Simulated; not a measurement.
# Scatterers in a linear Cu chain, part 5 of 5

Wanted: T(E), conductance and thermopower of the chain with each of a few defects.

DFT PBE, plane waves, PAW; relaxation of a chain's period (the session's first sound run).

So far, conductance of the junction (G₀): step 5 (the open system, 13 atoms, defect one Cu replaced by Zn) 0.997; step 8 (transmission, 14 atoms, defect H placed at the side, bridge site) 0.794.

## 10. A varied input

This step: DFT PBE, plane waves, PAW; transmission of a junction in a chain; changed: output.transmission.e_range = [0, 2], output.transmission.de = 0.1.

System of this step: linear Cu chain, one Cu replaced by Zn. The cell holds 13 atoms: 12 Cu and 1 Zn. Cell: a = 7.500 Å, b = 7.500 Å, c = 29.753 Å, α = 90.0°, β = 90.0°, γ = 90.0°. Regions: held atoms, 7 atoms (7 Cu); free atoms, 6 atoms (5 Cu and 1 Zn). Vacuum lies along a and b. The structure's axis is c.

The atoms of the transmission run (one Cu replaced by Zn) are kept and the input is varied, to see whether the result depends on it. The ELF is not written this time.

File input.yaml:

```yaml
crystal:
  lattice:
    - [7.5, 0.0, 0.0]
    - [0.0, 7.5, 0.0]
    - [0.0, 0.0, 29.7529504673]
  atoms:
    - { symbol: Cu, position: [0.5, 0.5, 2.0e-10] }
    - { symbol: Cu, position: [0.5, 0.5, 0.0773884477] }
    - { symbol: Cu, position: [0.5, 0.5, 0.1547768952] }
    - { symbol: Cu, position: [0.5, 0.5, 0.2321653432] }
    - { symbol: Cu, position: [0.5, 0.5, 0.3083344019] }
    - { symbol: Cu, position: [0.5, 0.5, 0.3847966474] }
    - { symbol: Zn, position: [0.5, 0.5, 0.4619831545] }
    - { symbol: Cu, position: [0.5, 0.5, 0.5391713887] }
    - { symbol: Cu, position: [0.5, 0.5, 0.615629477] }
    - { symbol: Cu, position: [0.5, 0.5, 0.6918422957] }
    - { symbol: Cu, position: [0.5, 0.5, 0.7678346572] }
    - { symbol: Cu, position: [0.5, 0.5, 0.8452231047] }
    - { symbol: Cu, position: [0.5, 0.5, 0.9226115522] }
kpoints:
  mp_grid: { grid: [1, 1, 5] }
scf:
  occupations: { method: fermi_dirac, width: 0.05 }
hamiltonian:
  xc: pbe
output:
  transmission:
    e_range: [0, 2]
    de: 0.1
    kmesh: [1, 1]
    reduced_basis: true
    leads: [[12, 0]]
  dos: { projected: true, e_range: [-4, 3] }
  write_potential: true
  write_density: true
  volumetric_format: npy
```

The run is started by

```sh
> dft run input.yaml --threads 4 --pin off --max-ram 8192MiB --backend cpu --events-out ev --progress --plain --runs-dir out
```

Numbers of over 12 decimals in the logs are rounded to 6 here.

The log of the run:

```text
[...]
Crystal: 13 atoms, lattice volume = 1673.603 Å³
Basis set: ecut = 420 eV, 32731 PW (Γ)
Bands: 144, of which v1, the nominal top of the filled ones, is band 120 counted from 1 (119 counted from 0)
Symmetry: 8 space group operations
[...]
k-points: 3 of 5 (time reversal used)
[...]
SCF iter   1: F=—  HF=-82796.921838 eV  |F-HF|=—  |Δ(HF+E_count)|=         —  Δρ=3.01e-3  dr2=1.92e-1  ethr=1.77e-3  ⟨swp⟩=7.3  Hψ=1829  notcnv=0  defer=11
[...]
SCF iter  16: F=-82796.947005 eV  HF=-82796.947005 eV  |F-HF|=3.92e-8  |Δ(HF+E_count)|=   2.62e-8  Δρ=1.70e-6  dr2=6.34e-8  ethr=4.17e-11  ⟨swp⟩=3.0  Hψ=914  notcnv=0
SCF 1 converged in 16 iterations: F = -82796.947005 eV  dr2 = 6.34e-8
[...]
transmission: 37 of 222 steps passed
transmission: 74 of 222 steps passed
[...]
transmission: 222 of 222 steps passed
[...]
SCF converged after 16 iterations
Free energy (F): -82796.947005 eV
[...]
Internal energy: -82796.798675 eV  (E = F + TS)
E sigma→0 (E₀):  -82796.872840 eV
Entropy (-TS):   -0.148329 eV (-11.410 meV/atom)
Fermi energy:    -3.155472 eV
[...]
--- Band table (eV) ---
  k-point 0: bands = [... 116 lower, -3.3655, -3.3125, -3.2599, -3.2599, -2.8120, -2.7976, -1.3814, -1.2901, ... 20 higher]
  k-point 1: bands = [... 116 lower, -3.3599, -3.3121, -3.2617, -3.2617, -3.0194, -2.5586, -1.6704, -0.9925, ... 20 higher]
  k-point 2: bands = [... 116 lower, -3.3511, -3.3090, -3.2650, -3.2650, -3.2002, -2.2848, -1.9856, -0.6606, ... 20 higher]
--- Transmission ---
  basis      : 497 plane waves across, 37 finite elements along
  points     : 1, standing for a mesh of 1 x 1
[...]
channels       : 1.000000e0 a spin
    conductance    : none, the energies end too early or step too widely for 300 K: set another output.transmission.e_range or a lower de, or, where they end at an eighth of basis.ecutwfc, a higher one
  junction   : crystal 0 to crystal 0, 0.45 to 27.90 Å
    transmission   : 9.944670e-1 a spin
[...]
```

Wall time 53 s (4 threads of Arm Neoverse V1, shared host); peak memory 3.2 GiB.

Numbers from this step:

```yaml
energy_at_zero_smearing: -82796.8728 eV
transmission_at_the_energy_nearest_the_fermi_level_one_spin: 0.9945
step_of_the_lead_s_hamiltonian: 3.4 meV
```

The transmission, one spin by energy, zero at the Fermi level:

```csv
energy (eV),"transmission, one spin"
0.000,0.994
0.100,0.995
0.200,0.996
0.300,0.998
0.400,0.999
0.500,1.000
0.600,1.000
0.700,1.000
0.800,0.999
0.900,0.998
1.000,0.996
1.100,0.995
1.200,0.992
1.300,0.990
1.400,0.987
1.500,0.984
1.600,0.981
1.700,0.977
1.800,0.972
1.900,0.967
2.000,0.962
```

The open channels of the lead, one spin stays at 1 for energy from 0 to 2 eV.

It took 53 s against 75 s for the run it varies; the program gives no conductance for this window, step and temperature, so that result is lost.

The transmission at the energy nearest the Fermi level, one spin, channels at the energy nearest the Fermi level, one spin and step of the lead's Hamiltonian stay within 0.2 % plus 0.001 of the run it varies.

## 11. Outcome

```json
{"conductance of the perfect wire": "1.10 G₀", "conductance, one Cu replaced by Zn": "0.997 G₀", "thermopower, one Cu replaced by Zn": "0.752 μV/K", "conductance, H placed at the side, bridge site": "0.794 G₀", "thermopower, H placed at the side, bridge site": "-4.34 μV/K"}
```

**Reading.** The lowest conductance comes with H placed at the side, bridge site (0.794 G₀) and the highest with one Cu replaced by Zn (0.997 G₀). With one Cu replaced by Zn, 92 % of the conductance of that run's own lead (1.08 G₀) is left, so it scatters little at the Fermi level. With H placed at the side, bridge site, 76 % of the conductance of that run's own lead (1.05 G₀) is left. Transport is coherent and elastic here: the atoms are frozen, so scattering by vibrations plays no part. With H placed at the side, bridge site several atoms of the wire itself moved far in the relaxation, so the changed stretch between the held leads may scatter as well as the defect. Adsorbates are named by the site where they were placed; the distances after each relaxation show where they ended. The free region is short: held atoms still bear up to 0.5 eV/Å after a relaxation. In 1 run the program finds the step of the lead's Hamiltonian too large, so longer leads may change the transmission. One term of the program's error estimate for a conductance, of a junction or of the perfect wire, reaches 28 % in this session. Conductances of a perfect chain off the multiples of half a G0 come from band edges within the thermal window; the square box also splits pairs of bands that an isolated chain keeps degenerate, which moves such edges. The lead's cell of one atom keeps the chain straight and evenly spaced; a zigzag or dimerised form may lie lower.

[Logs are printed without paths, hosts, clocks, repeated set-up lines and the standing remarks that a program may print on its own settings, such as how far it seeks lower states.]

[Hosts, paths, dates, database ids (printed as entryN), source tags and the programs' standing remarks are cut or masked in the printed files.]
